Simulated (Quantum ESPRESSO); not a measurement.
# Dipole at the next field: honeycomb InAs, 1 layer

Method. Quantum ESPRESSO 7.5, vdW-DF-cx, GBRV ultrasoft, PBE files; sawtooth field along the normal with dipole correction, ions clamped, threshold 1e-9 Ry; cell area 16.463 Å².

| field (V/Å) | dipole (e Å a cell) |
| --- | --- |
| 0 | 0.08199 |
| 0.1 | 0.11282 |
| 0.2 | 0.14361 |

To predict: What is the dipole at −0.2 V/Å, and what electrostatic thickness 4πα/A follows from the rows?

By hand: The slope is (0.14361 − (0.08199))/0.2 = 0.3081 e Å²/V, so 4πα/A = 180.95 × 0.3081/16.463 = 3.39 Å. Linear response gives p = 0.08199 + 0.3081 × (−0.2) = 0.02037 e Å; a parabola through the three rows gives 0.02021.

**Check.** p = 0.02015 e Å. The line misses by 0.4 % of the induced dipole and the parabola by 0.1 %. The response is linear over this range.

**Limits.** Electrons alone respond; local and semilocal functionals tend to overscreen.

Measured cost of this study's runs, whether or not they are used above (Quantum ESPRESSO's pw.x, SCF, vdW-DF-cx, InAs, 2 atoms, k-mesh 6×6×1, cutoff 40 Ry): 4 runs, 28 to 32 s each, on 4 MPI ranks of Arm Neoverse V2, shared host.
